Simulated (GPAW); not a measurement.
# CrCl3 monolayer: work function by functional and basis, part 2 of 2

Aim: the work function of both faces of CrCl3 monolayer, and its spread over functionals and bases. Where a layer proves gapped, the work function hangs on where the smearing puts the Fermi level, and the band edges take its place.

GPAW 26.7.0; GPAW, PAW setups; layer in a repeated cell with vacuum, relaxation of atoms and in-plane cell (the session's first sound run).

So far, upper work function (eV): step 3 (the slab's potential, PBE, GPAW) 5.91; step 4 (LDA) 6.07; step 5 (GPAW, PAW setups) 6.16; step 6 (revPBE) 5.85; step 7 (RPBE) 5.86.

### 8. Self-consistent run: xc = "vdW-DF2"

Level of this step: GPAW, PAW setups; slab in vacuum (GPAW).

The same geometry under vdW-DF2, to see how far the functional moves the levels against the vacuum (the van der Waals functionals take revPBE setups).

run.py reads:

```python
import json
import numpy as np
from ase import Atoms
from gpaw import GPAW, PW

slab = Atoms(
    ['Cl', 'Cl', 'Cl', 'Cr', 'Cr', 'Cl', 'Cl', 'Cl'],
    positions=[
        [3.87510, 0.00000, 7.00000],
        [-1.93755, 3.35594, 7.00000],
        [1.08751, 1.88364, 7.00000],
        [0.00000, 3.49304, 8.33952],
        [3.02507, 1.74652, 8.33952],
        [2.17503, 0.00000, 9.67905],
        [-1.08751, 1.88364, 9.67905],
        [1.93755, 3.35594, 9.67905]],
    cell=[[6.05013, 0.0, 0.0], [-3.02507, 5.23957, 0.0], [0.0, 0.0, 16.679]],
    pbc=[True, True, False],
    magmoms=[0.0, 0.0, 0.0, 3.0, 3.0, 0.0, 0.0, 0.0])

slab.calc = GPAW(mode=PW(400), xc='vdW-DF2', kpts={'size': (6, 6, 1), 'gamma': True},
                 occupations={'name': 'fermi-dirac', 'width': 0.05}, nbands='160%',
                 convergence={'density': 1e-05}, maxiter=200,
                 poissonsolver={'dipolelayer': 'xy'},
                 symmetry={'tolerance': 1e-3}, txt='slab.txt')
result = {}
energy = slab.get_potential_energy()
fermi = slab.calc.get_fermi_level()
v = slab.calc.get_electrostatic_potential().mean((0, 1)) - fermi
n = slab.calc.get_pseudo_density().mean((0, 1))
L = slab.cell[2, 2]
z = np.arange(len(v)) * L / len(v)
low, high = slab.positions[:, 2].min(), slab.positions[:, 2].max()
below, above = np.interp([low - 4.8, high + 4.8], z, v)
slopes = [np.interp(x, z, np.gradient(v, z)) for x in (low - 4.8, high + 4.8)]
eps = np.array([[slab.calc.get_eigenvalues(k, s) for k in range(len(slab.calc.get_ibz_k_points()))]
                for s in range(slab.calc.get_number_of_spins())]) - fermi
top, bottom = eps[eps < 0].max(), eps[eps > 0].min()
dipole = slab.get_dipole_moment()[2]
print(f'energy {energy:.4f} eV, Fermi level {fermi:.4f} eV, dipole {dipole:.5f} e A')
print(f'potential 4.8 A off the faces, from the Fermi level: lower {below:.4f} eV, upper {above:.4f} eV')
print(f'slope of the potential there: lower {slopes[0]:.5f}, upper {slopes[1]:.5f} eV/A')
print(f'nearest levels on the mesh: {top:.4f} and {bottom:.4f} eV')
print('magnetic moment', round(slab.get_magnetic_moment(), 3))
result.update(energy=energy, fermi=fermi, dipole=dipole, below=below, above=above, slopes=slopes, edges=[top, bottom],
              z=z.tolist(), v=v.tolist(), n=n.tolist(), positions=slab.positions.tolist(),
              forces=slab.get_forces(apply_constraint=False).tolist(), moments=slab.get_magnetic_moments().tolist())
json.dump(result, open('result.json', 'w'))
```

Command:

```bash
> OMP_NUM_THREADS=1 OPENBLAS_NUM_THREADS=1 python run.py
```

Output:

```text
energy -305.5637 eV, Fermi level -3.1466 eV, dipole 0.00152 e A
potential 4.8 A off the faces, from the Fermi level: lower 6.3185 eV, upper 6.3110 eV
slope of the potential there: lower -0.00012, upper 0.00012 eV/A
nearest levels on the mesh: -0.9145 and 0.9732 eV
magnetic moment 6.0
```

It took 4.9 min on 1 thread of Intel Xeon Platinum 8175M at 2.50GHz (Skylake/Cascade Lake), shared host; peak memory 0.75 GiB.

This step gave:

```
levels nearest the Fermi level on the mesh : -0.9145, 0.9732 eV from the Fermi level
upper work function                        : 6.311 eV
lower work function                        : 6.319 eV
site moments                               : 0.001348, 0.001348, 0.001348, 2.719, 2.719, 0.001348, 0.001348, 0.001348 μB
upper ionisation energy                    : 7.225 eV
sum of the site moments                    : 5.445 μB
```

The electrostatic potential energy of an electron (without an applied field's), less the Fermi level, planar mean by z:

| z (Å) | electrostatic potential energy of an electron (without an applied field's), less the Fermi level, planar mean (eV) |
| --- | --- |
| 0 | 6.31 |
| 1 | 6.32 |
| 2 | 6.32 |
| 3 | 6.32 |
| 4 | 6.32 |
| 5 | 6.26 |
| 6 | 4.77 |
| 7 | -14.1 |
| 8 | -3.82 |
| 9 | -2.54 |
| 10 | -6.56 |
| 11 | 5.78 |
| 12 | 6.29 |
| 13 | 6.31 |
| 14 | 6.31 |
| 15 | 6.31 |
| 16 | 6.31 |

The highest filled level lies 0.914 eV under the Fermi level, so the ionisation energy from the upper face is 6.311 + 0.914 = 7.225 eV, against 6.761 eV in the base run.

### 9. Real-space grid: mode = "fd"

A real-space grid is a second complete basis, so it checks the plane-wave result.

run.py, as its differences from that of step 8:

```diff
@@ -3,3 +3,3 @@
 from ase import Atoms
-from gpaw import GPAW, PW
+from gpaw import GPAW
 
@@ -20,3 +20,3 @@
 
-slab.calc = GPAW(mode=PW(400), xc='vdW-DF2', kpts={'size': (6, 6, 1), 'gamma': True},
+slab.calc = GPAW(mode='fd', h=0.18, xc='PBE', kpts={'size': (6, 6, 1), 'gamma': True},
                  occupations={'name': 'fermi-dirac', 'width': 0.05}, nbands='160%',
```

Output:

```text
energy -38.6882 eV, Fermi level -5.9217 eV, dipole 0.00129 e A
potential 4.8 A off the faces, from the Fermi level: lower 5.9255 eV, upper 5.9179 eV
slope of the potential there: lower -0.00002, upper 0.00002 eV/A
nearest levels on the mesh: -0.8465 and 0.9045 eV
magnetic moment 6.0
```

Wall time 26 min (1 thread); peak memory 1.4 GiB.

This step gave:

| Item | Value |
| --- | --- |
| dipole along the normal | 0.001286 e·Å |
| levels nearest the Fermi level on the mesh | -0.8465, 0.9045 eV from the Fermi level |
| upper work function | 5.918 eV |
| lower work function | 5.925 eV |
| site moments | -0.01171, -0.01171, -0.01171, 2.760, 2.760, -0.01171, -0.01171, -0.01171 μB |
| upper ionisation energy | 6.764 eV |
| sum of the site moments | 5.449 μB |

Electrostatic potential energy of an electron (without an applied field's), less the Fermi level, planar mean against z:

| z (Å) | electrostatic potential energy of an electron (without an applied field's), less the Fermi level, planar mean (eV) |
| --- | --- |
| 0.0 | 5.92 |
| 0.5 | 5.93 |
| 1.0 | 5.93 |
| 1.5 | 5.93 |
| 2.0 | 5.93 |
| 2.5 | 5.93 |
| 3.0 | 5.93 |
| 3.5 | 5.93 |
| 4.0 | 5.92 |
| 4.5 | 5.92 |
| 5.0 | 5.88 |
| 5.5 | 5.66 |
| 6.0 | 4.48 |
| 6.5 | -1.71 |
| 7.0 | -14.3 |
| 7.5 | -4.31 |
| 8.0 | -3.84 |
| 8.5 | -5.35 |
| 9.0 | -2.58 |
| 9.5 | -12.0 |
| 10.0 | -6.80 |
| 10.5 | 3.26 |
| 11.0 | 5.44 |
| 11.5 | 5.83 |
| 12.0 | 5.90 |
| 12.5 | 5.91 |
| 13.0 | 5.92 |
| 13.5 | 5.92 |
| 14.0 | 5.92 |
| 14.5 | 5.92 |
| 15.0 | 5.92 |
| 15.5 | 5.92 |
| 16.0 | 5.92 |
| 16.5 | 5.92 |

The highest filled level lies 0.847 eV under the Fermi level, so the ionisation energy from the upper face is 5.918 + 0.847 = 6.764 eV, against 6.761 eV in the base run.

### 10. Atomic orbitals: mode = "lcao"

Atom-centred orbitals end a few angstrom from the surface, which tests how much the density's tail matters.

run.py, as its differences from that of step 9:

```diff
@@ -20,4 +20,4 @@
 
-slab.calc = GPAW(mode='fd', h=0.18, xc='PBE', kpts={'size': (6, 6, 1), 'gamma': True},
-                 occupations={'name': 'fermi-dirac', 'width': 0.05}, nbands='160%',
+slab.calc = GPAW(mode='lcao', basis='dzp', h=0.18, xc='PBE', kpts={'size': (6, 6, 1), 'gamma': True},
+                 occupations={'name': 'fermi-dirac', 'width': 0.05}, nbands='120%',
                  convergence={'density': 1e-05}, maxiter=200,
```

Output:

```text
energy -35.7618 eV, Fermi level -5.6830 eV, dipole 0.00129 e A
potential 4.8 A off the faces, from the Fermi level: lower 5.6868 eV, upper 5.6793 eV
slope of the potential there: lower -0.00000, upper -0.00000 eV/A
nearest levels on the mesh: -0.8289 and 0.8942 eV
magnetic moment 6.0
```

Wall time 2 min (1 thread); peak memory 0.43 GiB.

This step gave:

```yaml
dipole_along_the_normal: 0.001289 e·Å
levels_nearest_the_fermi_level_on_the_mesh: -0.8289, 0.8942 eV from the Fermi level
upper_work_function: 5.679 eV
lower_work_function: 5.687 eV
site_moments: -0.01376, -0.01376, -0.01376, 2.731, 2.731, -0.01376, -0.01376, -0.01376 μB
upper_ionisation_energy: 6.508 eV
sum_of_the_site_moments: 5.380 μB
```

The electrostatic potential energy of an electron (without an applied field's), less the Fermi level, planar mean by z:

| z (Å) | electrostatic potential energy of an electron (without an applied field's), less the Fermi level, planar mean (eV) |
| --- | --- |
| 0 | 5.68 |
| 1 | 5.69 |
| 2 | 5.69 |
| 3 | 5.69 |
| 4 | 5.69 |
| 5 | 5.68 |
| 6 | 4.45 |
| 7 | -14.3 |
| 8 | -3.88 |
| 9 | -2.60 |
| 10 | -6.76 |
| 11 | 5.35 |
| 12 | 5.68 |
| 13 | 5.68 |
| 14 | 5.68 |
| 15 | 5.68 |
| 16 | 5.68 |

The highest filled level lies 0.829 eV under the Fermi level, so the ionisation energy from the upper face is 5.679 + 0.829 = 6.508 eV, against 6.761 eV in the base run.

### 11. Cost and result by level

Times are for 1 thread of Intel Xeon Platinum 8175M at 2.50GHz (Skylake/Cascade Lake), shared host. The runs compared:

| no. | run | upper ionisation energy (eV) | time | memory (GiB) |
| --- | --- | --- | --- | --- |
| 1 | pw | 6.761 | 4.4 min | 0.42 |
| 2 | LDA | 6.769 | 5 min | 0.4 |
| 3 | optPBE vdW | 7.008 | 4.7 min | 0.75 |
| 4 | revPBE | 6.709 | 4.1 min | 0.42 |
| 5 | RPBE | 6.731 | 3.9 min | 0.42 |
| 6 | vdW DF2 | 7.225 | 4.9 min | 0.75 |
| 7 | fd | 6.764 | 26 min | 1.4 |
| 8 | lcao | 6.508 | 2 min | 0.43 |

### 12. Side by side

Results and costs are gathered.

This step: comparison of work functions, dipole and cost (GPAW 26.7.0).

Ladder, by row:

| step | code | work function, upper (eV) | work function, lower (eV) | dipole (e Å) | wall time (s) | peak memory (GiB) | threads |
| --- | --- | --- | --- | --- | --- | --- | --- |
| pw | GPAW | 5.914 | 5.921 | 0.001526 | 265.4 | 0.42 | 1 |
| LDA | GPAW | 6.068 | 6.076 | 0.001531 | 301.6 | 0.4 | 1 |
| optPBE-vdW | GPAW | 6.16 | 6.168 | 0.001524 | 283.7 | 0.75 | 1 |
| revPBE | GPAW | 5.847 | 5.855 | 0.001525 | 243.4 | 0.42 | 1 |
| RPBE | GPAW | 5.864 | 5.872 | 0.001524 | 232.6 | 0.42 | 1 |
| vdW-DF2 | GPAW | 6.311 | 6.319 | 0.001524 | 294.4 | 0.75 | 1 |
| fd | GPAW | 5.918 | 5.925 | 0.001286 | 1549 | 1.37 | 1 |
| lcao | GPAW | 5.679 | 5.687 | 0.001289 | 118.4 | 0.43 | 1 |

### 13. A changed run

One more run, with changed settings.

This step: GPAW, PAW setups; slab in vacuum (GPAW 26.7.0).

run.py, as its differences from that of step 10:

```diff
@@ -3,3 +3,3 @@
 from ase import Atoms
-from gpaw import GPAW
+from gpaw import GPAW, PW
 
@@ -20,5 +20,5 @@
 
-slab.calc = GPAW(mode='lcao', basis='dzp', h=0.18, xc='PBE', kpts={'size': (6, 6, 1), 'gamma': True},
-                 occupations={'name': 'fermi-dirac', 'width': 0.05}, nbands='120%',
-                 convergence={'density': 1e-05}, maxiter=200,
+slab.calc = GPAW(mode=PW(400), xc='PBE', kpts={'size': (6, 6, 1), 'gamma': True},
+                 occupations={'name': 'fermi-dirac', 'width': 2.0}, nbands='160%',
+                 convergence={'density': 1e-05}, maxiter=100,
                  poissonsolver={'dipolelayer': 'xy'},
```

Output:

```text
energy -39.3882 eV, Fermi level -3.0793 eV, dipole 0.00153 e A
potential 4.8 A off the faces, from the Fermi level: lower 7.1626 eV, upper 7.1551 eV
slope of the potential there: lower -0.19850, upper 0.19849 eV/A
nearest levels on the mesh: -0.0125 and 0.0117 eV
magnetic moment 0.0
```

The job ended after 19 min (1 thread; peak memory 0.43 GiB).

The run finished. A setting was moved off its sound value on purpose, so it serves as a test and not as the result.

The fault put into the input: a smearing of electronvolts (width = 2.0).

Side by side:

| quantity | this run | sound run | difference |
| --- | --- | --- | --- |
| sum of the site moments (μB) | -1.327e-6 | 5.4403 | -5.44 |

One result that differs is the sum of the site moments, -1.3e-6 μB against 5.44 μB.

### 14. Outcome

```json
{"work function, upper and lower face (Fermi level placed in the gap by the smearing)": "5.914 and 5.921 eV", "ionisation energy from the upper face (highest filled level on the mesh)": "6.76 eV", "electron affinity from the upper face (lowest empty Kohn-Sham level on the mesh)": "5.01 eV", "dipole along the normal": "0.00153 e Å"}
```

In words: With plane waves and PBE the ionisation energy from the upper face is 6.76 eV and the Kohn-Sham electron affinity 5.01 eV. The levels nearest the Fermi level on the mesh lie 1.75 eV apart, so the slab is gapped there: the smearing puts the Fermi level inside the gap, and from either face the ionisation energy is the work function plus 0.85 eV. Both are Kohn-Sham levels on the mesh, and semilocal gaps are too small, so the affinity tends to come out too large and the ionisation energy too small. Work functions of a gapped slab move with the place of the Fermi level in the gap; over the runs without a planted fault the highest filled level on the mesh lies 6.51 (lcao) to 7.23 eV (vdW-DF2) under the upper vacuum level. The small printed dipole stands for a step of -8.7 meV from the lower to the upper face, and the probes find -7.5 meV; values this small are near the numerical noise of both. One magnetic start was tried; another order may lie lower. The layer's cell and atoms come from the relaxation; spin-orbit coupling and temperature are left out.

[Logs are printed without paths, hosts, clocks, repeated set-up lines and the standing remarks that a program may print on its own settings, such as how far it seeks lower states.]

[Hosts, paths, dates, database ids (printed as entryN), source tags and the programs' standing remarks are cut or masked in the printed files.]
